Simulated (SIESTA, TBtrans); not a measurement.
## Transport through 1,4-benzenedithiolate between adatoms on two Al(111) faces, 3 x 3 cell

Which level of theory is enough for the transmission of 1,4-benzenedithiolate between adatoms on two Al(111) faces, 3 x 3 cell? The current runs along the third cell vector; the first and last atoms are layers of the leads.

Calculated with SIESTA 5.4.2 and TBtrans 5.4.2; PBE, numerical atomic orbitals (DZP), PseudoDojo norm-conserving files converted to PSML; other levels are named step by step, in the first sound run; inputs show where later runs differ.

This is a report of a sequence of runs, with most program output left out.

### 1. Set-up

The cell holds 86 atoms: 74 Al, 2 S, 4 H and 6 C. Cell: a = 8.570 Å, b = 8.570 Å, c = 30.082 Å, α = 90.0°, β = 90.0°, γ = 60.0°. Regions: left electrode layer, 27 atoms (27 Al); scattering region, 32 atoms (20 Al, 2 S, 4 H and 6 C); right electrode layer, 27 atoms (27 Al). The structure's axis is c.

### 2. Bulk run of the lead

The half-infinite leads enter through self-energies, which come from the Hamiltonian of one bulk principal layer. This run also gives the lead's Fermi level, to which the junction is matched.

Input file ELEC.fdf:

```
SystemLabel ELEC
NumberOfAtoms 27
NumberOfSpecies 4
%block ChemicalSpeciesLabel
  1 13 Al
  2 16 S
  3 1 H
  4 6 C
%endblock ChemicalSpeciesLabel
LatticeConstant 1.0 Ang
%block LatticeVectors
  8.570134 0.000000 0.000000
  4.285067 7.421954 0.000000
  0.000000 0.000000 6.997485
%endblock LatticeVectors
AtomicCoordinatesFormat Ang
%block AtomicCoordinatesAndAtomicSpecies
  0.000000 0.000000 1.166248 1
  1.428356 2.473985 1.166248 1
  2.856711 4.947969 1.166248 1
  2.856711 0.000000 1.166248 1
  4.285067 2.473985 1.166248 1
  5.713423 4.947969 1.166248 1
  5.713423 0.000000 1.166248 1
  7.141778 2.473985 1.166248 1
  8.570134 4.947969 1.166248 1
  1.428356 0.824662 3.498743 1
  2.856711 3.298646 3.498743 1
  4.285067 5.772631 3.498743 1
  4.285067 0.824662 3.498743 1
  5.713423 3.298646 3.498743 1
  7.141778 5.772631 3.498743 1
  7.141778 0.824662 3.498743 1
  8.570134 3.298646 3.498743 1
  9.998490 5.772631 3.498743 1
  2.856711 1.649323 5.831238 1
  4.285067 4.123308 5.831238 1
  5.713423 6.597292 5.831238 1
  5.713423 1.649323 5.831238 1
  7.141778 4.123308 5.831238 1
  8.570134 6.597292 5.831238 1
  8.570134 1.649323 5.831238 1
  9.998490 4.123308 5.831238 1
  11.426846 6.597292 5.831238 1
%endblock AtomicCoordinatesAndAtomicSpecies
XC.Functional GGA
XC.Authors PBE
PAO.BasisSize DZP
PAO.EnergyShift 0.01 Ry
PAO.SplitNorm 0.15
Mesh.Cutoff 250 Ry
ElectronicTemperature 300 K
Spin non-polarized
MaxSCFIterations 200
SCF.MustConverge true
SCF.DM.Tolerance 0.0001
SCF.H.Tolerance 0.001 eV
SCF.Mixer.Method Pulay
SCF.Mixer.Weight 0.05
SCF.Mixer.History 10
WriteMullikenPop 1
%block kgrid.MonkhorstPack
  4 0 0 0.0
  0 4 0 0.0
  0 0 14 0.0
%endblock kgrid.MonkhorstPack
Diag.ParallelOverK true
TS.HS.Save true
TS.DE.Save true
```

On the command line:

```sh
> OMP_NUM_THREADS=1 mpirun -n 4 siesta ELEC.fdf > dzp.lead.out
```

The job ended after 53 s (4 MPI ranks of Arm Neoverse V2, shared host; peak memory 1.5 GiB).

Numbers from this step:

* free energy: -1700.6521 eV
* Fermi energy: -4.695 eV
* orbitals: 351
* largest coupling past the next principal layer: 1.08e-7 eV

SIESTA lists orbital radii in bohr. The longest on the lead's atoms, 7.97 bohr, is 4.22 Å, so two such orbitals overlap up to 8.43 Å; the nearest atoms of layers two apart are 9.47 Å apart. The projectors of the pseudopotentials let the Hamiltonian reach a little farther than the overlap.

A principal layer may touch only the next one. The stored Hamiltonian's elements past the next layer are 1.1e-7 eV at most, small enough to leave out.

### 3. Self-consistent junction, 0 V, case PBE, DZP

This step: PBE, numerical atomic orbitals (DZP), PseudoDojo norm-conserving files converted to PSML; periodic run of the junction (SIESTA 5.4.2).

The junction runs as a periodic cell, and its Hamiltonian is saved for the transmission.

Input file DEV.fdf:

```
SystemLabel DEV
NumberOfAtoms 86
NumberOfSpecies 4
%block ChemicalSpeciesLabel
  1 13 Al
  2 16 S
  3 1 H
  4 6 C
%endblock ChemicalSpeciesLabel
LatticeConstant 1.0 Ang
%block LatticeVectors
  8.570134 0.000000 0.000000
  4.285067 7.421954 0.000000
  0.000000 0.000000 30.081538
%endblock LatticeVectors
AtomicCoordinatesFormat Ang
%block AtomicCoordinatesAndAtomicSpecies
  0.000000 0.000000 1.166248 1
  1.428356 2.473985 1.166248 1
  2.856711 4.947969 1.166248 1
  2.856711 0.000000 1.166248 1
  4.285067 2.473985 1.166248 1
  5.713423 4.947969 1.166248 1
  5.713423 0.000000 1.166248 1
  7.141778 2.473985 1.166248 1
  8.570134 4.947969 1.166248 1
  1.428356 0.824662 3.498743 1
  2.856711 3.298646 3.498743 1
  4.285067 5.772631 3.498743 1
  4.285067 0.824662 3.498743 1
  5.713423 3.298646 3.498743 1
  7.141778 5.772631 3.498743 1
  7.141778 0.824662 3.498743 1
  8.570134 3.298646 3.498743 1
  9.998490 5.772631 3.498743 1
  2.856711 1.649323 5.831238 1
  4.285067 4.123308 5.831238 1
  5.713423 6.597292 5.831238 1
  5.713423 1.649323 5.831238 1
  7.141778 4.123308 5.831238 1
  8.570134 6.597292 5.831238 1
  8.570134 1.649323 5.831238 1
  9.998490 4.123308 5.831238 1
  11.426846 6.597292 5.831238 1
  4.285067 2.473985 7.930483 1
  2.985106 2.808260 9.673550 2
  5.281888 4.144082 10.898573 3
  3.460813 3.070622 11.367055 4
  4.635805 3.756992 11.682501 4
  1.715264 2.080296 12.170902 3
  2.640632 2.605172 12.397702 4
  4.993634 3.963719 13.018846 4
  5.910860 4.502695 13.245646 3
  2.998570 2.811708 13.734047 4
  4.180463 3.486126 14.049493 4
  2.340308 2.445712 14.517975 3
  4.645522 3.766932 15.742998 2
  4.285067 2.473985 17.486065 1
  1.428356 0.824662 19.585310 1
  2.856711 3.298646 19.585310 1
  4.285067 5.772631 19.585310 1
  4.285067 0.824662 19.585310 1
  5.713423 3.298646 19.585310 1
  7.141778 5.772631 19.585310 1
  7.141778 0.824662 19.585310 1
  8.570134 3.298646 19.585310 1
  9.998490 5.772631 19.585310 1
  2.856711 1.649323 21.917805 1
  4.285067 4.123308 21.917805 1
  5.713423 6.597292 21.917805 1
  5.713423 1.649323 21.917805 1
  7.141778 4.123308 21.917805 1
  8.570134 6.597292 21.917805 1
  8.570134 1.649323 21.917805 1
  9.998490 4.123308 21.917805 1
  11.426846 6.597292 21.917805 1
  0.000000 0.000000 24.250300 1
  1.428356 2.473985 24.250300 1
  2.856711 4.947969 24.250300 1
  2.856711 0.000000 24.250300 1
  4.285067 2.473985 24.250300 1
  5.713423 4.947969 24.250300 1
  5.713423 0.000000 24.250300 1
  7.141778 2.473985 24.250300 1
  8.570134 4.947969 24.250300 1
  1.428356 0.824662 26.582795 1
  2.856711 3.298646 26.582795 1
  4.285067 5.772631 26.582795 1
  4.285067 0.824662 26.582795 1
  5.713423 3.298646 26.582795 1
  7.141778 5.772631 26.582795 1
  7.141778 0.824662 26.582795 1
  8.570134 3.298646 26.582795 1
  9.998490 5.772631 26.582795 1
  2.856711 1.649323 28.915290 1
  4.285067 4.123308 28.915290 1
  5.713423 6.597292 28.915290 1
  5.713423 1.649323 28.915290 1
  7.141778 4.123308 28.915290 1
  8.570134 6.597292 28.915290 1
  8.570134 1.649323 28.915290 1
  9.998490 4.123308 28.915290 1
  11.426846 6.597292 28.915290 1
%endblock AtomicCoordinatesAndAtomicSpecies
XC.Functional GGA
XC.Authors PBE
PAO.BasisSize DZP
PAO.EnergyShift 0.01 Ry
PAO.SplitNorm 0.15
Mesh.Cutoff 250 Ry
ElectronicTemperature 300 K
Spin non-polarized
MaxSCFIterations 200
SCF.MustConverge true
SCF.DM.Tolerance 0.0001
SCF.H.Tolerance 0.001 eV
SCF.Mixer.Method Pulay
SCF.Mixer.Weight 0.05
SCF.Mixer.History 10
WriteMullikenPop 1
%block kgrid.MonkhorstPack
  4 0 0 0.0
  0 4 0 0.0
  0 0 2 0.0
%endblock kgrid.MonkhorstPack
%block TS.Elecs
  Left
  Right
%endblock TS.Elecs
%block TS.Elec.Left
  HS ELEC.TSHS
  DM-init bulk
  chemical-potential Left
  semi-inf-direction -A3
  electrode-position 1
  bulk true
  Eta 0.0001 eV
  Out-of-core false
  tbt.Out-of-core false
%endblock TS.Elec.Left
%block TS.Elec.Right
  HS ELEC.TSHS
  DM-init bulk
  chemical-potential Right
  semi-inf-direction +A3
  electrode-position end -1
  bulk true
  Eta 0.0001 eV
  Out-of-core false
  tbt.Out-of-core false
%endblock TS.Elec.Right
%block TS.ChemPots
  Left
  Right
%endblock TS.ChemPots
%block TS.ChemPot.Left
  mu V/2
  contour.eq
    begin
      C-Left
      T-Left
    end
%endblock TS.ChemPot.Left
%block TS.Contour.C-Left
  part circle
  from -40.0 eV + V/2 to -10 kT + V/2
  points 25
  method g-legendre
%endblock TS.Contour.C-Left
%block TS.Contour.T-Left
  part tail
  from prev to inf
  points 10
  method g-fermi
%endblock TS.Contour.T-Left
%block TS.ChemPot.Right
  mu -V/2
  contour.eq
    begin
      C-Right
      T-Right
    end
%endblock TS.ChemPot.Right
%block TS.Contour.C-Right
  part circle
  from -40.0 eV - V/2 to -10 kT - V/2
  points 25
  method g-legendre
%endblock TS.Contour.C-Right
%block TS.Contour.T-Right
  part tail
  from prev to inf
  points 10
  method g-fermi
%endblock TS.Contour.T-Right
TS.Elecs.Neglect.Principal true
TS.Contours.Eq.Pole 2.5 eV
%block TS.Contours.nEq
  neq
%endblock TS.Contours.nEq
%block TS.Contour.nEq.neq
  part line
  from -|V|/2 - 5 kT to |V|/2 + 5 kT
  delta 0.02 eV
  method mid-rule
%endblock TS.Contour.nEq.neq
SaveElectrostaticPotential true
DM.UseSaveDM true
SolutionMethod diagon
TS.HS.Save true
```

On the command line:

```sh
> OMP_NUM_THREADS=1 mpirun -n 4 siesta DEV.fdf > dzp.scf0.out
```

Wall time 12 min (4 MPI ranks); peak memory 2.4 GiB.

This step gave:

```
free energy  : -6297.4784 eV
Fermi energy : -4.456 eV
orbitals     : 1086
lead step    : 0.3657 eV
```

This run is periodic; the leads' self-energies come in only at the next step. Counted from each run's Fermi level, the end layer's on-site energies lie 0.37 eV from those of the bulk electrode, which is much: features of T(E) can be displaced by as much. The largest force on an atom between the electrode layers is 1.3 eV/Å, so this geometry lies well off its minimum at this level.

### 4. T(E) at 0 V, case PBE, DZP

This step: PBE, numerical atomic orbitals (DZP), PseudoDojo norm-conserving files converted to PSML; Hamiltonian of the periodic cell between leads' self-energies (TBtrans 5.4.2).

T(E) comes from the Green function of the saved Hamiltonian with both leads attached, energy by energy.

Input file TBT.fdf:

```
TS.Voltage 0 eV
TBT.HS DEV.TSHS
%block TBT.k
  4 0 0 0.0
  0 4 0 0.0
  0 0 1 0.0
%endblock TBT.k
%block TBT.Contour.line
  from -1.02 eV to 1.02 eV
  delta 0.04 eV
  method mid-rule
%endblock TBT.Contour.line
TBT.T.Bulk true
TBT.DOS.Gf true
TBT.T.Eig 3
TBT.Elecs.Eta 0.0001 eV
%include DEV.fdf
```

On the command line:

```sh
> OMP_NUM_THREADS=1 mpirun -n 4 tbtrans TBT.fdf > dzp.tbt0.out
```

Wall time 8.6 min (4 MPI ranks); peak memory 0.55 GiB.

This step gave:

- transmission at the Fermi level: 0.02996
- open channels of the lead: 12.06
- conductance: 0.03266 G₀

One spin. Transmission against energy, zero at the Fermi level:

energy (eV), transmission and a bar from the least value:
```
   -1.000      0.183 ##############################
   -0.920      0.139 #####################
   -0.880      0.124 ###################
   -0.800      0.101 ##############
   -0.720      0.084 ###########
   -0.640      0.072 ########
   -0.600      0.064 #######
   -0.520      0.055 #####
   -0.440      0.053 #####
   -0.360      0.036 ##
   -0.320      0.034 #
   -0.240      0.033 #
   -0.160      0.034 #
   -0.120      0.037 ##
   -0.080      0.041 ##
   -0.040      0.032 #
    0.000      0.030 
    0.040      0.035 #
    0.120      0.031 
    0.160      0.032 #
    0.240      0.033 #
    0.320      0.037 ##
    0.360      0.034 #
    0.440      0.029 
    0.520      0.028 
    0.600      0.030 
    0.640      0.031 #
    0.720      0.031 #
    0.800      0.032 #
    0.880      0.032 #
    0.920      0.033 #
    1.000      0.034 #
```

At the mean Fermi level; k in fractions of b1, b2. Transmission by k:

| k1 | k2 | weight | t |
| --- | --- | --- | --- |
| -0.25 | 5.68e-18 | 0.125 | 0.02673 |
| 0 | 0 | 0.0625 | 0.07237 |
| 0.5 | -1.14e-17 | 0.0625 | 0.007893 |
| -0.25 | 0.25 | 0.125 | 0.04397 |
| 0 | 0.25 | 0.125 | 0.02496 |
| 0.25 | 0.25 | 0.125 | 0.02165 |
| 0.5 | 0.25 | 0.125 | 0.03759 |
| -0.25 | 0.5 | 0.125 | 0.03555 |
| 0 | 0.5 | 0.0625 | 0.007434 |
| 0.5 | 0.5 | 0.0625 | 0.01073 |

One spin. Table of open channels of the lead by energy, zero at the Fermi level:

| energy (eV) | open channels of the lead |
| --- | --- |
| -1.000 | 11.3 |
| -0.920 | 12.1 |
| -0.880 | 12.1 |
| -0.800 | 12.1 |
| -0.720 | 11.3 |
| -0.640 | 11.3 |
| -0.600 | 12.1 |
| -0.520 | 10.9 |
| -0.440 | 10.9 |
| -0.360 | 10.9 |
| -0.320 | 10.9 |
| -0.240 | 11.7 |
| -0.160 | 12.4 |
| -0.120 | 11.7 |
| -0.040 | 12.1 |
| 0.000 | 12.1 |
| 0.040 | 12.1 |
| 0.120 | 11.3 |
| 0.160 | 11.3 |
| 0.240 | 12.4 |
| 0.320 | 12.1 |
| 0.360 | 12.1 |
| 0.440 | 12.1 |
| 0.520 | 12.4 |
| 0.600 | 12.4 |
| 0.640 | 12.4 |
| 0.720 | 12.4 |
| 0.800 | 13.9 |
| 0.880 | 14.7 |
| 0.920 | 14.7 |
| 1.000 | 15.1 |

Table of eigenchannel transmission by energy, zero at the Fermi level:

| energy (eV) | channel 1 | channel 2 | channel 3 |
| --- | --- | --- | --- |
| -1.000 | 0.182 | 3.3e-4 | 7.3e-5 |
| -0.960 | 0.158 | 3.2e-4 | 7.3e-5 |
| -0.880 | 0.123 | 2.9e-4 | 7.3e-5 |
| -0.840 | 0.111 | 2.8e-4 | 7.3e-5 |
| -0.800 | 0.101 | 2.7e-4 | 7.3e-5 |
| -0.720 | 0.0839 | 2.4e-4 | 7.1e-5 |
| -0.680 | 0.0777 | 2.3e-4 | 7.3e-5 |
| -0.640 | 0.0718 | 2.2e-4 | 7.4e-5 |
| -0.560 | 0.0592 | 2.1e-4 | 7.1e-5 |
| -0.520 | 0.0544 | 2.1e-4 | 7.0e-5 |
| -0.440 | 0.0526 | 2.0e-4 | 7.0e-5 |
| -0.400 | 0.0403 | 1.7e-4 | 6.7e-5 |
| -0.360 | 0.0360 | 1.6e-4 | 6.6e-5 |
| -0.280 | 0.0331 | 1.8e-4 | 6.7e-5 |
| -0.240 | 0.0331 | 1.9e-4 | 7.0e-5 |
| -0.200 | 0.0333 | 2.1e-4 | 7.3e-5 |
| -0.120 | 0.0363 | 2.8e-4 | 7.7e-5 |
| -0.080 | 0.0406 | 2.8e-4 | 7.8e-5 |
| -0.040 | 0.0312 | 2.7e-4 | 7.8e-5 |
| 0.000 | 0.0296 | 3.1e-4 | 7.1e-5 |
| 0.040 | 0.0349 | 2.9e-4 | 7.4e-5 |
| 0.080 | 0.0324 | 3.0e-4 | 8.2e-5 |
| 0.120 | 0.0304 | 3.2e-4 | 8.9e-5 |
| 0.200 | 0.0312 | 3.8e-4 | 1.1e-4 |
| 0.240 | 0.0327 | 4.3e-4 | 1.2e-4 |
| 0.280 | 0.0338 | 4.7e-4 | 1.3e-4 |
| 0.360 | 0.0329 | 4.9e-4 | 1.3e-4 |
| 0.400 | 0.0295 | 4.9e-4 | 1.2e-4 |
| 0.440 | 0.0282 | 5.1e-4 | 1.2e-4 |
| 0.520 | 0.0276 | 5.7e-4 | 1.5e-4 |
| 0.560 | 0.0288 | 6.3e-4 | 1.7e-4 |
| 0.640 | 0.0301 | 7.1e-4 | 1.9e-4 |
| 0.680 | 0.0303 | 7.3e-4 | 2.0e-4 |
| 0.720 | 0.0304 | 7.6e-4 | 2.1e-4 |
| 0.800 | 0.0312 | 8.6e-4 | 2.3e-4 |
| 0.840 | 0.0309 | 9.0e-4 | 2.4e-4 |
| 0.880 | 0.0304 | 9.5e-4 | 2.5e-4 |
| 0.960 | 0.0320 | 0.00117 | 2.7e-4 |
| 1.000 | 0.0329 | 0.00128 | 2.8e-4 |

The conductance is 0.0327 G0. The largest eigenchannels at the Fermi level pass 0.030 and 3.1e-4 (means over the transverse mesh). By hand: With G0 = 2e²/h = 77.48 µS, G = 0.0327 × 77.48 µS = 2.53 µS, a resistance of 395 kΩ a cell.

### 5. Self-consistent junction, 0 V, case basis SZP

This step: PBE, numerical atomic orbitals (SZP), PseudoDojo norm-conserving files converted to PSML; periodic run of the junction (SIESTA 5.4.2).

Changed here: basis SZP. A smaller basis is cheaper as a rule and a larger one more complete; the conductance shows what that is worth. The electrode was run again at this level first.

Changes to DEV.fdf since step 3:

```diff
@@ -106,3 +106,3 @@
 XC.Authors PBE
-PAO.BasisSize DZP
+PAO.BasisSize SZP
 PAO.EnergyShift 0.01 Ry
```

On the command line:

```sh
> OMP_NUM_THREADS=1 mpirun -n 4 siesta DEV.fdf > szp.scf0.out
```

It took 5.4 min on 4 MPI ranks; peak memory 1.9 GiB.

This step gave:

| Item | Value |
| --- | --- |
| free energy | -6269.4328 eV |
| Fermi energy | -4.611 eV |
| orbitals | 754 |
| lead step | 0.4247 eV |

Counted from each run's Fermi level, the end layer's on-site energies lie 0.42 eV from those of the bulk electrode, which is much: features of T(E) can be displaced by as much. The largest force on an atom between the electrode layers is 2.4 eV/Å, so this geometry lies well off its minimum at this level.

### 6. T(E) at 0 V, case basis SZP

This step: PBE, numerical atomic orbitals (SZP), PseudoDojo norm-conserving files converted to PSML; Hamiltonian of the periodic cell between leads' self-energies (TBtrans 5.4.2).

TBT.fdf is that of step 4.

On the command line:

```sh
> OMP_NUM_THREADS=1 mpirun -n 4 tbtrans TBT.fdf > szp.tbt0.out
```

Run time: 2.9 min. Hardware: 4 MPI ranks; peak memory 0.37 GiB.

Numbers from this step:

- transmission at the Fermi level: 0.01924
- conductance: 0.01965 G₀

One spin. Transmission against energy, zero at the Fermi level:

| energy (eV) | transmission |
| --- | --- |
| -1.000 | 0.0701 |
| -0.920 | 0.0556 |
| -0.800 | 0.0438 |
| -0.720 | 0.0368 |
| -0.600 | 0.0280 |
| -0.520 | 0.0239 |
| -0.440 | 0.0252 |
| -0.400 | 0.0385 |
| -0.320 | 0.0204 |
| -0.240 | 0.0221 |
| -0.160 | 0.0205 |
| -0.040 | 0.0192 |
| 0.000 | 0.0192 |
| 0.040 | 0.0192 |
| 0.160 | 0.0226 |
| 0.240 | 0.0252 |
| 0.320 | 0.0299 |
| 0.440 | 0.0280 |
| 0.520 | 0.0298 |
| 0.600 | 0.0350 |
| 0.720 | 0.0435 |
| 0.800 | 0.0489 |
| 0.920 | 0.0576 |
| 1.000 | 0.0655 |

The conductance is 0.0196 G0, 0.60 times that of the case PBE, DZP. At the Fermi level one eigenchannel carries it, with T = 0.019 (means over the transverse mesh).

### 7. Levels compared

This step: transmission of one junction over levels of basis, functional and code, with cost (SIESTA post-processed).

The levels are set side by side. They share one geometry, unless a row names other leads, so they differ by the settings that each row names.

Times from shared hosts. Ladder, by row:

| level | program | T at E_F, sum over listed spins | conductance (G0) | r.m.s. of T(E) from the first row | core-minutes, all zero-bias steps |
| --- | --- | --- | --- | --- | --- |
| PBE, DZP | TBtrans | 0.02996 | 0.03266 | 0 | 85.99 |
| basis SZP | TBtrans | 0.01924 | 0.01965 | 0.03488 | 35.07 |

1e-10 stands for smaller values and for energies where a level's lead has no channel. The transmission by energy, zero at the Fermi level:

| energy (eV) | PBE, DZP | basis SZP |
| --- | --- | --- |
| -1.000 | 0.183 | 0.0701 |
| -0.960 | 0.158 | 0.0617 |
| -0.880 | 0.124 | 0.0513 |
| -0.840 | 0.112 | 0.0473 |
| -0.800 | 0.101 | 0.0438 |
| -0.720 | 0.0842 | 0.0368 |
| -0.680 | 0.0780 | 0.0338 |
| -0.640 | 0.0721 | 0.0312 |
| -0.560 | 0.0594 | 0.0251 |
| -0.520 | 0.0547 | 0.0239 |
| -0.440 | 0.0529 | 0.0252 |
| -0.400 | 0.0405 | 0.0385 |
| -0.360 | 0.0363 | 0.0216 |
| -0.280 | 0.0333 | 0.0211 |
| -0.240 | 0.0334 | 0.0221 |
| -0.200 | 0.0336 | 0.0213 |
| -0.120 | 0.0367 | 0.0213 |
| -0.080 | 0.0410 | 0.0227 |
| -0.040 | 0.0315 | 0.0192 |
| 0.000 | 0.0300 | 0.0192 |
| 0.040 | 0.0353 | 0.0192 |
| 0.080 | 0.0328 | 0.0203 |
| 0.120 | 0.0308 | 0.0217 |
| 0.200 | 0.0317 | 0.0239 |
| 0.240 | 0.0332 | 0.0252 |
| 0.280 | 0.0344 | 0.0273 |
| 0.320 | 0.0370 | 0.0299 |
| 0.360 | 0.0335 | 0.0291 |
| 0.400 | 0.0301 | 0.0285 |
| 0.440 | 0.0289 | 0.0280 |
| 0.520 | 0.0283 | 0.0298 |
| 0.560 | 0.0296 | 0.0325 |
| 0.640 | 0.0310 | 0.0375 |
| 0.680 | 0.0312 | 0.0403 |
| 0.720 | 0.0314 | 0.0435 |
| 0.800 | 0.0323 | 0.0489 |
| 0.840 | 0.0320 | 0.0514 |
| 0.880 | 0.0316 | 0.0541 |
| 0.960 | 0.0335 | 0.0616 |
| 1.000 | 0.0345 | 0.0655 |

### 8. Results

```
conductance, PBE, DZP  : 0.0327 G₀
conductance, basis SZP : 0.0196 G₀
```

In words: The conductance is 0.0327 G0 by PBE, DZP and spans 0.0196 (basis SZP) to 0.0327 G0 (PBE, DZP) over the 2 levels of the ladder counted here; side tests aren't counted. So the choice matters moderately. Among rungs that give a conductance the cost spans 35 to 86 core-minutes on shared hosts, where costs within about 30 % count as alike and the number of cycles enters too; no other level comes within 10 % of the conductance by PBE, DZP. The geometry stands as built, unrelaxed; at zero bias the first case bears forces up to 1.3 eV/Å on atoms away from the electrode layers. Semilocal functionals misplace molecular levels, as a rule towards the Fermi level. The lower face lies in the electrode layer itself and is given the bulk Hamiltonian, with no screening layer, which is a rough treatment of that surface. In the case PBE, DZP T(E) doesn't run one way near the Fermi level; it lies from 0.030 to 0.041 within 0.08 eV. The transverse mesh and the energy step were not refined, so the conductance is not shown to be converged. Of the session's 7 records, 1 is not shown: repeated electrode runs and relaxations, cycles of the same form as earlier ones, some side tests of settings, or summaries that rest on unsound runs.

[Logs are printed without paths, hosts, clocks, repeated set-up lines and the standing remarks that a program may print on its own settings, such as how far it seeks lower states.]

[Hosts, paths, dates, database ids (printed as entryN), source tags and the programs' standing remarks are cut or masked in the printed files.]
